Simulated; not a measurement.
# Core levels in a random alloy: Zr15Sn (Sn on 6 % of the Zr sites, one arrangement)

Aim: core-level shifts of both metals in Zr15Sn (Sn on 6 % of the Zr sites, one arrangement), site by site. Spin–orbit coupling is left out of the bands throughout.

Main program and level: unnamed code; DFT, r2SCAN, plane-wave PAW, default files, scalar-relativistic.

## 1. Starting point

The structure is orthorhombic, space group Fmm2 (No. 42). The conventional cell has a = 10.384 Å, b = 12.974 Å, c = 11.236 Å, α = 90.00°, β = 90.00°, γ = 90.00°. Nearest to Zr lie 11 Zr at 3.20 to 3.24 Å and 1 Sn at 3.20 Å. Nearest to Zr lie 1 Sn at 3.20 Å and 11 Zr at 3.20 to 3.24 Å. Nearest to Zr lie 12 Zr at 3.20 to 3.24 Å. Nearest to Zr lie 11 Zr at 3.20 to 3.24 Å and 1 Sn at 3.24 Å. Zr has 11 Zr at 3.20 to 3.24 Å and 1 Sn at 3.24 Å nearest. Nearest to Zr lie 11 Zr at 3.20 to 3.24 Å and 1 Sn at 3.24 Å. It derives from Zr. How the cell was made: random alloy; site: Zr; solute: Sn; fraction 0.0625; sites picked by the rule 'random', which a small cell need not show; lattice typed at the start. Farther neighbours are not listed.

## 2. Relaxation

Atoms near a foreign or missing neighbour move off the ideal sites, so they are relaxed first.

File input.yaml:

```yaml
crystal:
  lattice:
    - [-4.86542617, 2.809055109, 5.1917963466]
    - [-4.86542617, 2.809055109, -5.1917963466]
    - [-3.2436174467, -5.618110218, 5.1917963466]
  atoms:
    - { symbol: Zr, position: [0.875, 0.625, 0.75] }
    - { symbol: Zr, position: [0.375, 0.125, 0.75] }
    - { symbol: Zr, position: [0.25, 0.75, 0.5] }
    - { symbol: Zr, position: [0.75, 0.25, 0.5] }
    - { symbol: Zr, position: [0.625, 0.875, 0.25] }
    - { symbol: Zr, position: [0.125, 0.375, 0.25] }
    - { symbol: Zr, position: [0.5, 0.5, 0.0] }
    - { symbol: Zr, position: [0.0, 0.0, 0.0] }
    - { symbol: Zr, position: [0.3333333333, 0.3333333333, 0.5] }
    - { symbol: Zr, position: [0.8333333333, 0.8333333333, 0.5] }
    - { symbol: Zr, position: [0.7083333333, 0.4583333333, 0.25] }
    - { symbol: Zr, position: [0.2083333333, 0.9583333333, 0.25] }
    - { symbol: Zr, position: [0.0833333333, 0.5833333333, 0.0] }
    - { symbol: Zr, position: [0.5833333333, 0.0833333333, 0.0] }
    - { symbol: Zr, position: [0.9583333333, 0.2083333333, 0.75] }
    - { symbol: Sn, position: [0.4583333333, 0.7083333333, 0.75] }
kpoints:
  mp_grid: { grid: [4, 4, 4] }
scf:
  occupations: { method: fermi_dirac, width: 0.08 }
  n_extra_bands: 16
hamiltonian:
  xc: r2scan
  pseudopotentials: { kind: paw }
output:
  forces: true
relax:
  f_tol: 0.04
  max_steps: 35
  cell: {}
```

Started as:

```console
$ dft run input.yaml --threads 4 --pin off --max-ram 14336MiB --backend cpu --events-out ev --progress --plain --runs-dir out
```

Numbers of over 12 decimals in the logs are rounded to 6 here.

Log:

```text
scf.n_extra_bands = 16 over 97 filled bands (N_el = 194.0): the run solves 113 bands
Engine: dft, aarch64-unknown-linux-gnu
Pseudopotentials: kind: paw
Pseudopotential: Zr, paw, valence charge 12, recommended cutoff 500 eV (meta_gga), Zr.paw
Pseudopotential: Sn, paw, valence charge 14, recommended cutoff 500 eV (meta_gga), Sn.paw
Functional definition: r2SCAN
  parameter k0 = 0.174
  parameter k1 = 0.065
  parameter a1 = 4.9479
  exchange = r2scan_x(k0 = k0, k1 = k1, a1 = a1)
  correlation = r2scan_c
Crystal: 16 atoms, lattice volume = 378.440 Å³
Basis set: ecut = 500 eV, 9577 PW (Γ), exchange–correlation on 240×240×256 points (64 copies of the dense FFT grid, shifted against one another)
Bands: 113, of which v1, the nominal top of the filled ones, is band 97 counted from 1 (96 counted from 0)
Symmetry: 4 space group operations
Space group: Fmm2 (ITA 42), of the structure as read, at distance tolerance 7.2e-5 Å
k-points: 18 of 64 (time reversal used)
Non-local potential: Zr, projectors of the file, l = 0: 3, l = 1: 2, l = 2: 2, l = 3: 2
Non-local potential: Sn, projectors of the file, l = 0: 2, l = 1: 2, l = 2: 2, l = 3: 2
PAW form: soft (Blöchl's): semilocal exchange-correlation on the pseudo side does not see the compensation charge
PAW frozen core: Zr, regenerated for the run's functional (the file was generated under x = pbe(κ = 0.804, μ = 0.219515), c = pbe(β = 0.066725))
PAW frozen core: Sn, regenerated for the run's functional (the file was generated under x = pbe(κ = 0.804, μ = 0.219515), c = pbe(β = 0.066725))
PAW one-centre angular grid: Zr, 590 points (default); XC on 160 Gauss nodes
PAW one-centre angular grid: Sn, 590 points (default); XC on 249 of its mesh's 2787 points in the sphere
Initial density: superposition of atomic densities (neutral atoms: chi_scale 0, normalization atom), corrected by the library's trained network
Initial wavefunctions: pseudopotential atomic-orbital guess
Functional: x = r2scan, c = r2scan; τ floored in thin density (d = 2e-4 eV/Å³)
SCF iter   1: F=—  HF=-68964.862383 eV  |F-HF|=—  |Δ(HF+E_count)|=         —  Δρ=7.25e-3  dr2=2.02e-1  dr2_τ=7.39e-2  ethr=1.77e-3  ⟨swp⟩=8.1  Hψ=8226  notcnv=0
preconditioner: auto → Kerker (q_TF=auto, 2.441 Å⁻¹)  [metal: Δε(μ)=0.010 eV  Ē_g=2.804 eV  σ=0.080 eV  W_gap=0.03  n_scr=92 (ndim 8)  ℏωp=15.3 eV  f_vac=0.000  D(μ)=14.39/eV (n_scr^D=124)]
SCF iter   2: F=—  HF=-68965.281033 eV  |F-HF|=—  |Δ(HF+E_count)|=   4.19e-1  Δρ=4.90e-3  dr2=9.52e-2  dr2_τ=3.45e-3  ethr=1.04e-4  ⟨swp⟩=2.0  Hψ=4265  notcnv=0
SCF iter   3: F=—  HF=-68965.286190 eV  |F-HF|=—  |Δ(HF+E_count)|=   5.16e-3  Δρ=9.13e-4  dr2=6.99e-3  dr2_τ=1.44e-3  ethr=4.90e-5  ⟨swp⟩=2.4  Hψ=3796  notcnv=0
SCF iter   4: F=—  HF=-68965.286637 eV  |F-HF|=—  |Δ(HF+E_count)|=   4.47e-4  Δρ=3.75e-4  dr2=1.11e-3  dr2_τ=1.69e-4  ethr=3.60e-6  ⟨swp⟩=2.0  Hψ=2699  notcnv=0
SCF iter   5: F=—  HF=-68965.286620 eV  |F-HF|=—  |Δ(HF+E_count)|=   1.67e-5  Δρ=1.49e-4  dr2=1.49e-4  dr2_τ=6.37e-6  ethr=5.74e-7  ⟨swp⟩=2.0  Hψ=3094  notcnv=0
SCF iter   6: F=—  HF=-68965.286666 eV  |F-HF|=—  |Δ(HF+E_count)|=   4.60e-5  Δρ=5.34e-5  dr2=2.50e-5  dr2_τ=1.19e-6  ethr=7.68e-8  ⟨swp⟩=2.0  Hψ=2934  notcnv=0
SCF iter   7: F=—  HF=-68965.287313 eV  |F-HF|=—  |Δ(HF+E_count)|=   6.46e-4  Δρ=1.62e-5  dr2=1.98e-6  dr2_τ=1.58e-7  ethr=1.29e-8  ⟨swp⟩=2.0  Hψ=2632  notcnv=0
SCF iter   8: F=—  HF=-68965.287313 eV  |F-HF|=—  |Δ(HF+E_count)|=   3.91e-7  Δρ=5.31e-6  dr2=1.64e-7  dr2_τ=9.90e-9  ethr=1.02e-9  ⟨swp⟩=2.0  Hψ=2966  notcnv=0
SCF iter   9: F=-68965.287313 eV  HF=-68965.287313 eV  |F-HF|=6.50e-9  |Δ(HF+E_count)|=   4.47e-9  Δρ=1.67e-6  dr2=1.82e-8  dr2_τ=1.75e-9  ethr=5.15e-11  ⟨swp⟩=4.0  Hψ=6235  notcnv=0
SCF 1 converged in 9 iterations: F = -68965.287313 eV  dr2 = 1.82e-8
  greatest PAW one-centre occupation: 0.990 electrons in one spin orbital (limit 2), on the Sn atom at site 15 (counted from 0), in its partial waves of l = 2
relax step   1: F+E_penalty+E_count = -68965.28731297 eV  Δ(F+E_penalty+E_count) = +0.000e0 eV  max|allowed force component| = 3.458e-1 eV/Å  Δτ_max = 0.0000 Å  P = -1.522 GPa  Ω = 378.440 Å³  (9 SCF iters, dr2 threshold 1.00e-7 eV, accepted)
Crystal: 16 atoms, lattice volume = 362.843 Å³
Basis set: ecut = 500 eV, 9197 PW (Γ), exchange–correlation on 240×240×256 points (64 copies of the dense FFT grid, shifted against one another)
Initial density: handed on by an earlier stage of this run
Initial wavefunctions: those handed on with the density
iter 1 solved again at ethr=2.45e-4 eV; its pass at ethr=3.10e-3 eV (dr2=4.76e-1 eV) is discarded
SCF iter   1: F=—  HF=-68963.267121 eV  |F-HF|=—  |Δ(HF+E_count)|=         —  Δρ=7.39e-3  dr2=4.82e-1  dr2_τ=6.04e0  ethr=2.45e-4  ⟨swp⟩=1.2  Hψ=9893  notcnv=0
preconditioner: auto → Kerker (q_TF=auto, 2.458 Å⁻¹)  [metal: Δε(μ)=0.023 eV  Ē_g=2.879 eV  σ=0.080 eV  W_gap=0.07  n_scr=88 (ndim 8)  ℏωp=15.6 eV  f_vac=0.000  D(μ)=13.72/eV (n_scr^D=120)]
SCF iter   2: F=—  HF=-68965.241094 eV  |F-HF|=—  |Δ(HF+E_count)|=    1.97e0  Δρ=4.28e-3  dr2=9.28e-2  dr2_τ=7.19e-3  ethr=2.45e-4  ⟨swp⟩=2.4  Hψ=4079  notcnv=0
SCF iter   3: F=—  HF=-68965.244509 eV  |F-HF|=—  |Δ(HF+E_count)|=   3.42e-3  Δρ=1.88e-3  dr2=2.33e-2  dr2_τ=1.75e-3  ethr=4.78e-5  ⟨swp⟩=2.0  Hψ=2562  notcnv=0
SCF iter   4: F=—  HF=-68965.244639 eV  |F-HF|=—  |Δ(HF+E_count)|=   1.30e-4  Δρ=5.24e-4  dr2=2.36e-3  dr2_τ=4.44e-4  ethr=1.20e-5  ⟨swp⟩=2.0  Hψ=2602  notcnv=0
SCF iter   5: F=—  HF=-68965.244705 eV  |F-HF|=—  |Δ(HF+E_count)|=   6.59e-5  Δρ=2.56e-4  dr2=2.65e-4  dr2_τ=1.28e-5  ethr=1.21e-6  ⟨swp⟩=2.0  Hψ=2592  notcnv=0
SCF iter   6: F=—  HF=-68965.245373 eV  |F-HF|=—  |Δ(HF+E_count)|=   6.67e-4  Δρ=6.47e-5  dr2=4.76e-5  dr2_τ=5.01e-6  ethr=1.37e-7  ⟨swp⟩=2.0  Hψ=2628  notcnv=0
SCF iter   7: F=—  HF=-68965.245373 eV  |F-HF|=—  |Δ(HF+E_count)|=   4.86e-7  Δρ=2.15e-5  dr2=3.38e-6  dr2_τ=2.69e-7  ethr=2.45e-8  ⟨swp⟩=2.0  Hψ=2655  notcnv=0
SCF iter   8: F=-68965.245373 eV  HF=-68965.245374 eV  |F-HF|=5.27e-7  |Δ(HF+E_count)|=   4.99e-7  Δρ=8.23e-6  dr2=7.84e-7  dr2_τ=5.88e-8  ethr=8.25e-10  ⟨swp⟩=4.0  Hψ=6246  notcnv=0
SCF 2 converged in 8 iterations: F = -68965.245373 eV  dr2 = 7.84e-7
  greatest PAW one-centre occupation: 0.989 electrons in one spin orbital (limit 2), on the Sn atom at site 15 (counted from 0), in its partial waves of l = 2
[...]
SCF iter   4: F=—  HF=-68965.403380 eV  |F-HF|=—  |Δ(HF+E_count)|=   4.66e-4  Δρ=2.63e-4  dr2=5.99e-4  dr2_τ=8.17e-5  ethr=4.01e-6  ⟨swp⟩=2.0  Hψ=2606  notcnv=0
SCF iter   5: F=—  HF=-68965.403349 eV  |F-HF|=—  |Δ(HF+E_count)|=   3.12e-5  Δρ=1.18e-4  dr2=6.66e-5  dr2_τ=4.12e-6  ethr=3.09e-7  ⟨swp⟩=2.0  Hψ=2594  notcnv=0
SCF iter   6: F=—  HF=-68965.403358 eV  |F-HF|=—  |Δ(HF+E_count)|=   8.60e-6  Δρ=3.87e-5  dr2=1.54e-5  dr2_τ=1.77e-6  ethr=3.43e-8  ⟨swp⟩=2.0  Hψ=2643  notcnv=0
SCF iter   7: F=—  HF=-68965.403999 eV  |F-HF|=—  |Δ(HF+E_count)|=   6.41e-4  Δρ=1.17e-5  dr2=1.05e-6  dr2_τ=6.40e-8  ethr=7.93e-9  ⟨swp⟩=2.0  Hψ=2630  notcnv=0
SCF iter   8: F=—  HF=-68965.403999 eV  |F-HF|=—  |Δ(HF+E_count)|=   1.17e-7  Δρ=4.07e-6  dr2=1.47e-7  dr2_τ=1.55e-8  ethr=5.41e-10  ⟨swp⟩=2.0  Hψ=2678  notcnv=0
SCF iter   9: F=—  HF=-68965.403999 eV  |F-HF|=—  |Δ(HF+E_count)|=   1.76e-9  Δρ=1.77e-6  dr2=2.75e-8  dr2_τ=2.59e-9  ethr=7.55e-11  ⟨swp⟩=2.0  Hψ=2696  notcnv=0
SCF iter  10: F=—  HF=-68965.403999 eV  |F-HF|=—  |Δ(HF+E_count)|=  6.40e-10  Δρ=4.41e-7  dr2=1.18e-9  dr2_τ=7.07e-11  ethr=1.42e-11  ⟨swp⟩=2.0  Hψ=2558  notcnv=0
SCF iter  11: F=-68965.403999 eV  HF=-68965.403999 eV  |F-HF|=1.16e-10  |Δ(HF+E_count)|=  4.37e-11  Δρ=1.36e-7  dr2=1.42e-10  dr2_τ=1.00e-11  ethr=1.00e-12  ⟨swp⟩=5.0  Hψ=7966  notcnv=0
SCF 3 converged in 11 iterations: F = -68965.403999 eV  dr2 = 1.42e-10
relax step   3: F+E_penalty+E_count = -68965.40399870 eV  Δ(F+E_penalty+E_count) = -1.167e-1 eV  max|allowed force component| = 4.338e-2 eV/Å  Δτ_max = 0.0651 Å  P = -0.052 GPa  Ω = 372.364 Å³  energy of the carried Pulay correction = +3.114e-3 eV  (11 SCF iters, accepted)
[...]
relax step   4: F+E_penalty+E_count = -68965.40594823 eV  Δ(F+E_penalty+E_count) = -1.950e-3 eV  max|allowed force component| = 8.974e-3 eV/Å  Δτ_max = 0.0110 Å  P = +0.019 GPa  Ω = 372.108 Å³  energy of the carried Pulay correction = +3.246e-3 eV  (7 SCF iters, dr2 threshold 1.18e-7 eV, accepted)
Initial wavefunctions: pseudopotential atomic-orbital guess (no wavefunctions were taken with the density)
iter 1 solved again at ethr=1.02e-6 eV; its pass at ethr=3.10e-3 eV (dr2=1.98e-3 eV) is discarded
SCF iter   1: F=—  HF=-68965.402114 eV  |F-HF|=—  |Δ(HF+E_count)|=         —  Δρ=4.87e-5  dr2=9.16e-7  dr2_τ=1.00e-5  ethr=1.02e-6  ⟨swp⟩=3.0  Hψ=13635  notcnv=0
eigensolver tolerance schedule: the retry pair's looser diagonalisation over-reported the residual by 2164.34 of it (diagonalisation noise at 2.50 of the residual, at the tolerance the schedule requests for it); recorded, not acted on — ethr = c·dr2/N_el stays at c = 1.0e-1
preconditioner: auto → Kerker (q_TF=auto, 2.448 Å⁻¹)  [metal: Δε(μ)=0.023 eV  Ē_g=2.820 eV  σ=0.080 eV  W_gap=0.07  n_scr=88 (ndim 8)  ℏωp=15.4 eV  f_vac=0.000  D(μ)=13.88/eV (n_scr^D=120)]
SCF iter   2: F=—  HF=-68965.402755 eV  |F-HF|=—  |Δ(HF+E_count)|=   6.41e-4  Δρ=2.60e-5  dr2=2.67e-7  dr2_τ=4.29e-7  ethr=4.72e-10  ⟨swp⟩=2.8  Hψ=3967  notcnv=0
SCF iter   3: F=—  HF=-68965.402756 eV  |F-HF|=—  |Δ(HF+E_count)|=   4.85e-7  Δρ=1.18e-6  dr2=6.69e-9  dr2_τ=1.73e-9  ethr=1.38e-10  ⟨swp⟩=3.0  Hψ=4183  notcnv=0
SCF iter   4: F=—  HF=-68965.402756 eV  |F-HF|=—  |Δ(HF+E_count)|=   2.50e-9  Δρ=3.74e-7  dr2=8.93e-10  dr2_τ=1.70e-10  ethr=3.45e-12  ⟨swp⟩=2.0  Hψ=2681  notcnv=0
SCF iter   5: F=-68965.402756 eV  HF=-68965.402756 eV  |F-HF|=2.91e-11  |Δ(HF+E_count)|=  2.04e-10  Δρ=1.56e-7  dr2=1.28e-10  dr2_τ=4.80e-12  ethr=1.00e-12  ⟨swp⟩=4.0  Hψ=6251  notcnv=0
SCF 5 converged in 5 iterations: F = -68965.402756 eV  dr2 = 1.28e-10
relax step   5: F+E_penalty+E_count = -68965.40275558 eV  Δ(F+E_penalty+E_count) = +3.193e-3 eV  max|allowed force component| = 8.968e-3 eV/Å  Δτ_max = 0.0000 Å  P = +0.016 GPa  Ω = 372.108 Å³  stress off target by 3.76e-2 GPa  SCF on the basis re-selected at this cell (its energy is not comparable with the rows above)  (5 SCF iters)
basis re-selected at this cell: Δ(F+E_penalty+E_count) = +3.193e-3 eV, ΔP = -0.003 GPa vs the last step (what re-selecting the basis moved, of the pressure what is left beyond the Pulay correction that the steps carried, after the strain that the cell walked since its last selection, with what the two solves' SCF thresholds leave and, on support functions, any second-order correction that the steps lacked; it is no m [...]
SCF converged after 5 iterations
Free energy (F): -68965.402756 eV
Harris-Foulkes:  -68965.402756 eV  (|F-HF|=2.91e-11)
Internal energy: -68965.104819 eV  (E = F + TS)
E sigma→0 (E₀):  -68965.253787 eV
Entropy (-TS):   -0.297936 eV (-18.621 meV/atom)
Fermi energy:    13.955944 eV
--- Per-component energies (eV) ---
  E_band       = -1649.575379
  E_kinetic    = 5164.031074
  E_local      = -10135.086134  (includes V_loc(G=0)·N_el)
  E_nonlocal   = 1167.663308
  E_hartree    = 3403.076488
  E_xc         = -2701.963815
  E_vxc        = -3259.481230  (∫ρ·V_xc dr)
  E_paw        = -48728.482386  (= ΣΔE_a)
  E_vpaw       = -1585.664293  (= ΣTr[D̂ρ^β])
  E_aug_tail   = 0.000133  (compensation charges beyond the density's cutoff)
  E_vtau       = 192.809008  (kinetic-family band-sum trace: ∫τ·v_τ [+ j·A + Jᵃ·Aᵃ] dr)
  E_ewald      = -17132.607681
  E_core_change = -1.735805  (= ΣΔE_core)
  E_smearing   = -0.297936  (= −TS)
  E_closure    = -0.000000  (closes the sum)
  Σ components = -68965.402756   (vs F -68965.402756, Δ=0.00e0)
--- Forces (eV/Å), atoms counted from 1 ---
  atom   1  Zr    -0.00646714     0.00373381     0.00661087
  atom   2  Zr    -0.00646714     0.00373381    -0.00661087
  atom   3  Zr    -0.00120289    -0.00186062     0.00114154
  atom   4  Zr    -0.00120289    -0.00186062    -0.00114154
  atom   5  Zr    -0.00059574     0.00034395     0.00000000
  atom   6  Zr    -0.00059574     0.00034395     0.00000000
  atom   7  Zr     0.00100990     0.00197204    -0.00114154
  atom   8  Zr     0.00100990     0.00197204     0.00114154
  atom   9  Zr     0.00896821     0.00143472    -0.00000000
  atom  10  Zr    -0.00399762    -0.00031295     0.00000000
  atom  11  Zr     0.00209288    -0.00713918    -0.00000000
  atom  12  Zr     0.00722915     0.00175711    -0.00000000
  atom  13  Zr     0.00324161    -0.00848406    -0.00000000
  atom  14  Zr    -0.00172778     0.00361852     0.00000000
  atom  15  Zr    -0.00662312     0.00382386     0.00000000
  atom  16  Sn     0.00532853    -0.00307643     0.00000000
  max |Σ_I F_I| component: 1.10e-7 eV/Å
--- Stress (GPa, compression-positive) ---
        0.035386      -0.003880      -0.000000
       -0.003880       0.030906       0.000000
       -0.000000       0.000000      -0.016888
  P = ⅓ Tr σ = 0.0165 GPa (0.165 kbar)
--- Relaxed structure (4 steps of the walk, 3 accepted, 1 SCFs on fresh bases) ---
  F+E_penalty+E_count = -68965.40275558 eV   max|allowed force component| = 8.968e-3 eV/Å   (the final SCF, on the basis selected at the relaxed cell)
  cell:  # Å, volume = 372.1082 Å³
    - [-4.833986, 2.790903, 5.161668]
    - [-4.833986, 2.790903, -5.161668]
    - [-3.228824, -5.592488, 5.161668]
  atoms:
    - { symbol: Zr, position: [0.865407, 0.623330, 0.750000] }
    - { symbol: Zr, position: [0.373330, 0.115407, 0.75] }
    - { symbol: Zr, position: [0.249579, 0.752642, 0.503425] }
    - { symbol: Zr, position: [0.749217, 0.253004, 0.503425] }
    - { symbol: Zr, position: [0.630157, 0.880157, 0.25] }
    - { symbol: Zr, position: [0.130157, 0.380157, 0.25] }
    - { symbol: Zr, position: [0.502642, 0.499579, -0.00342498] }
    - { symbol: Zr, position: [0.00300391, -0.000782522, -0.00342498] }
    - { symbol: Zr, position: [0.329797, 0.337246, 0.507449] }
    - { symbol: Zr, position: [0.832648, 0.830455, 0.497807] }
    - { symbol: Zr, position: [0.706852, 0.462936, 0.256084] }
    - { symbol: Zr, position: [0.212936, 0.956852, 0.243916] }
    - { symbol: Zr, position: [0.087246, 0.579797, -0.00744897] }
    - { symbol: Zr, position: [0.580455, 0.082648, 0.00219252] }
    - { symbol: Zr, position: [0.955974, 0.205974, 0.75] }
    - { symbol: Sn, position: [0.457266, 0.707266, 0.75] }
```

Wall time 3.5 min (4 threads of Arm Neoverse V1, shared host); peak memory 2.3 GiB.

Relaxation path:

```tsv
step	energy less that of the first step (eV)	largest force component (eV/Å)	pressure (GPa)	volume (Å³)
1	0.0000	0.3458	-1.52	378.44
2	0.0419	0.4817	2.62	362.84
3	-0.1167	0.0434	-0.05	372.36
4	-0.1186	0.0090	0.02	372.11
5*	-0.1154	0.0090	0.02	372.11
```

Relaxation steps marked * repeat the geometry before them on a plane-wave basis chosen anew for their cell, so energy and pressure can jump there. Relaxation step 2 was tried and not accepted.

Forces are held to the 4 operations that the run works with; a distortion that breaks them can't arise in this run.

```tsv
conventional cell, symmetrised	before	after	change
a (Å)	10.384	10.323	-0.6 %
b (Å)	12.974	12.915	-0.5 %
c (Å)	11.236	11.164	-0.6 %
volume (Å³/atom)	23.65	23.26	-1.7 %
```

The atoms that moved most (Å, as changes of fractional coordinates times the final cell):

```tsv
atom	dx	dy	dz	length
Zr1	0.054	-0.031	-0.041	0.075
Zr2	0.054	-0.031	0.041	0.075
Zr6	-0.050	0.029	0.000	0.058
Zr5	-0.050	0.029	0.000	0.058
Zr9	-0.026	-0.041	0.000	0.048
Zr13	0.022	0.043	0.000	0.048
Zr12	0.005	0.043	0.000	0.043
Zr11	-0.035	-0.025	0.000	0.043
```

Numbers from this step:

| Property | Result |
| --- | --- |
| free energy | -68965.4028 eV |
| energy at zero smearing | -68965.2538 eV |
| smearing term TS | 0.2979 eV |
| Fermi energy | 13.96 eV |
| symmetry operations | 4 |
| pressure | 0.01647 GPa |

The relaxation ends with a largest force component of 0.0090 eV/Å and a pressure of 0.02 GPa.

(Continued in part 2 of 2.)

[Logs are printed without paths, hosts, clocks, repeated set-up lines and the standing remarks that a program may print on its own settings, such as how far it seeks lower states.]

[Hosts, paths, dates, database ids (printed as entryN), source tags and the programs' standing remarks are cut or masked in the printed files.]

[Maps of the electrostatic potential energy from the program leave out the sawtooth potential of an applied field or a dipole correction, so their vacuum need not be flat; work functions include it.]
